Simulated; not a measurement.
**Functionals, potentials and the resistivity of CoSi2 (Fm-3m)**

Aim: compare λ and ρ(T) of CoSi2 (Fm-3m) across functionals, potentials and cells.

Program: an electronic-structure code. Level of theory: DFT PBE, scalar-relativistic, plane waves, PAW; PAW set soft_1, in the first sound run; inputs show where later runs differ. Results are calculated unless marked as measured.

### Step 1. Set-up

It takes space group Fm-3m (No. 225, cubic). Conventional cell: a = 5.356 Å, b = 5.356 Å, c = 5.356 Å, α = 90.00°, β = 90.00°, γ = 90.00°. Nearest to Co lie 8 Si at 2.32 Å. Nearest to Si lie 4 Co at 2.32 Å. Farther neighbours are not listed.

### Step 2. Relaxation

Lattice constant and positions set the bands and the force constants, so the cell is relaxed first.

input.yaml

```yaml
crystal:
  lattice:
    - [0.0, 2.678, 2.678]
    - [2.678, 0.0, 2.678]
    - [2.678, 2.678, 0.0]
  atoms:
    - { symbol: Co, position: [0.0, 0.0, 0.0] }
    - { symbol: Si, position: [0.25, 0.25, 0.25] }
    - { symbol: Si, position: [0.75, 0.75, 0.75] }
kpoints:
  mp_grid: { grid: [10, 10, 10] }
hamiltonian:
  xc: pbe
  pseudopotentials: { kind: paw, paw: { folder: soft_1 } }
scf:
  occupations: { method: gaussian, width: 0.1 }
output:
  forces: true
  stress: true
  eigenvalues: true
relax:
  adjacent_minimum: "off"
  f_tol: 0.005
  max_steps: 80
  cell: { stress_tol: 0.05 }
```

Command:

```bash
dft run input.yaml --threads 16 --pin off --max-ram 92160MiB --backend cuda --events-out ev --progress --plain --runs-dir out --max-vram 78GiB
```

Numbers of over 12 decimals in the logs are rounded to 6 here.

Output:

```text
[the first part of the log is left out]
  E_vxc        = -219.913530  (∫ρ·V_xc dr)
  E_paw        = -2597.004963  (= ΣΔE_a)
  E_vpaw       = -562.825196  (= ΣTr[D̂ρ^β])
  E_aug_tail   = 0.000041  (compensation charges beyond the density's cutoff)
  E_ewald      = -2316.655417
  E_smearing   = -0.003741  (= −TS)
  E_closure    = 0.000000  (closes the sum)
  Σ components = -6399.181102   (vs F -6399.181102, Δ=0.00e0)
--- Forces (eV/Å), atoms counted from 1 ---
  atom   1  Co     0.00000000    -0.00000000    -0.00000000
  atom   2  Si    -0.00000000    -0.00000000     0.00000000
  atom   3  Si     0.00000000     0.00000000    -0.00000000
  max |Σ_I F_I| component: 5.55e-17 eV/Å
--- Stress (GPa, compression-positive) ---
        0.000299      -0.000000       0.000000
       -0.000000       0.000299      -0.000000
        0.000000       0.000000       0.000299
  P = ⅓ Tr σ = 0.0003 GPa (0.003 kbar)
--- Band table (eV; the first three rows and the last of 47) ---
  k-point 0: bands = ["-81.9166", "-45.2352", "-45.2352", "-45.2352", "-0.2832", "8.7579", "8.7579", "8.7579", "10.9354", "10.9354", "13.5666", "16.2552", "16.2552", "16.2552", "16.2692", "16.2692", "16.2692"]
  k-point 1: bands = ["-81.9166", "-45.2354", "-45.2352", "-45.2352", "-0.1316", "8.3835", "8.8117", "8.8117", "10.8908", "10.8908", "13.6370", "14.6498", "15.3661", "15.3661", "17.1558", "17.1558", "18.0592"]
  k-point 2: bands = ["-81.9165", "-45.2361", "-45.2353", "-45.2353", "0.3189", "7.4266", "8.9534", "8.9534", "10.8085", "10.8085", "12.5725", "14.4798", "14.4798", "14.7889", "16.9908", "16.9908", "17.6677"]
  k-point 46: bands = ["-81.9164", "-45.2372", "-45.2367", "-45.2362", "4.3951", "5.1046", "6.3944", "7.3120", "10.3052", "10.7002", "10.8896", "11.3837", "12.1040", "15.6901", "17.3905", "17.8609", "20.3983"]
--- Relaxed structure (3 steps of the walk, 3 accepted, 1 SCFs on fresh bases) ---
  F+E_penalty+E_count = -6399.18110206 eV   max|allowed force component| = 8.327e-17 eV/Å   (the final SCF, on the basis selected at the relaxed cell)
  cell:  # Å, volume = 38.5027 Å³
    - [0, 2.680117, 2.680117]
    - [2.680117, 0, 2.680117]
    - [2.680117, 2.680117, 0]
  atoms:
    - { symbol: Co, position: [0, 0, 0] }
    - { symbol: Si, position: [0.25, 0.25, 0.25] }
    - { symbol: Si, position: [0.750000, 0.750000, 0.750000] }
```

Wall time 2.4 s (1 × NVIDIA GB200 with 16 threads of Arm Neoverse V2, shared host); peak memory 1 GiB; 5.4 s of CPU time.

This run has no spin polarisation, although Co can carry a moment.

Little changed from the start: no atom moved by 0.005 Å and no cell edge by 0.1 %.

Numbers from this step:

| Property | Result |
| --- | --- |
| pressure | 2.99e-4 GPa |
| volume per atom | 12.83 Å³/atom |
| metallic on mesh | yes |
| gap on the k-mesh | 0 eV |

The largest force is now zero by symmetry and the largest stress component 3.0e-4 GPa.

### Step 3. Relaxing tightly for phonons (LDA, PAW)

The cell is relaxed at this level, with tight thresholds.

This step: DFT LDA, scalar-relativistic, plane waves, PAW; PAW set soft_1.

input.yaml

```yaml
crystal:
  lattice:
    - [0.0, 2.6801166171, 2.6801166171]
    - [2.6801166171, 0.0, 2.6801166171]
    - [2.6801166171, 2.6801166171, 0.0]
  atoms:
    - { symbol: Co, position: [0.0, 0.0, 0.0] }
    - { symbol: Si, position: [0.25, 0.25, 0.25] }
    - { symbol: Si, position: [0.75, 0.75, 0.75] }
kpoints:
  mp_grid: { grid: [10, 10, 10] }
hamiltonian:
  xc: lda
  pseudopotentials: { kind: paw, paw: { folder: soft_1 }, xc_functional: pbe }
scf:
  occupations: { method: methfessel_paxton, width: 0.2 }
output:
  forces: true
  stress: true
  eigenvalues: true
relax:
  adjacent_minimum: "off"
  f_tol: 0.001
  max_steps: 60
  cell: { stress_tol: 0.01 }
```

Output:

```text
[the first part of the log is left out]
  E_paw        = -2481.157339  (= ΣΔE_a)
  E_vpaw       = -565.342851  (= ΣTr[D̂ρ^β])
  E_aug_tail   = 0.000031  (compensation charges beyond the density's cutoff)
  E_ewald      = -2354.497372
  E_core_change = 0.586913  (= ΣΔE_core)
  E_smearing   = 0.002565  (= −TS)
  E_closure    = -0.000000  (closes the sum)
  Σ components = -6281.925886   (vs F -6281.925886, Δ=0.00e0)
[...]
--- Stress (GPa, compression-positive) ---
        0.003165      -0.000000       0.000000
       -0.000000       0.003165      -0.000000
       -0.000000      -0.000000       0.003165
  P = ⅓ Tr σ = 0.0032 GPa (0.032 kbar)
--- Band table (eV; the first three rows and the last of 47) ---
[...]
--- Relaxed structure (5 steps of the walk, 5 accepted, 1 SCFs on fresh bases) ---
[...]
cell:  # Å, volume = 36.6759 Å³
    - [0, 2.637041, 2.637041]
    - [2.637041, 0, 2.637041]
    - [2.637041, 2.637041, 0]
  atoms:
    - { symbol: Co, position: [0, 0, 0] }
    - { symbol: Si, position: [0.25, 0.25, 0.25] }
    - { symbol: Si, position: [0.75, 0.75, 0.75] }
```

Wall time 3 s (1 × NVIDIA GB200 with 16 threads); peak memory 1.1 GiB; 7.5 s of CPU time.

The steps of the relaxation:

| step | energy less that of the first step (eV) | largest force component (eV/Å) | pressure (GPa) | volume (Å³) |
| --- | --- | --- | --- | --- |
| 1 | 0.0000 | 0.0000 | -8.89 | 38.50 |
| 2 | -0.0443 | 0.0000 | -3.85 | 37.41 |
| 3 | -0.0534 | 0.0000 | 0.37 | 36.61 |
| 4 | -0.0535 | 0.0000 | -0.01 | 36.68 |
| 5 | -0.0535 | 0.0000 | 0.00 | 36.68 |
| 6 | -0.0530 | 0.0000 | 0.00 | 36.68 |

The log counts 1 steps on a newly chosen plane-wave basis, not all of them marked here; energy and pressure can jump at such steps.

| conventional cell, symmetrised | before | after | change |
| --- | --- | --- | --- |
| a (Å) | 5.360 | 5.274 | -1.6 % |
| b (Å) | 5.360 | 5.274 | -1.6 % |
| c (Å) | 5.360 | 5.274 | -1.6 % |
| volume (Å³/atom) | 12.83 | 12.23 | -4.7 % |

The relaxed structure:

```
Co Si
1.0
     0.00000    2.63704    2.63704
     2.63704    0.00000    2.63704
     2.63704    2.63704    0.00000
Co Si
1 2
Direct
  0.00000 0.00000 0.00000
  0.25000 0.25000 0.25000
  0.75000 0.75000 0.75000
```

Numbers from this step:

| Quantity | Value |
| --- | --- |
| pressure | 0.003165 GPa |
| volume per atom | 12.23 Å³/atom |

The largest force is now zero by symmetry and the largest stress component 0.0032 GPa, small enough for phonons.

(Part 1 of 5 ends here.)

[Logs are printed without paths, hosts, clocks, repeated set-up lines and the standing remarks that a program may print on its own settings, such as how far it seeks lower states.]

[Hosts, paths, dates, database ids (printed as entryN), source tags and the programs' standing remarks are cut or masked in the printed files.]
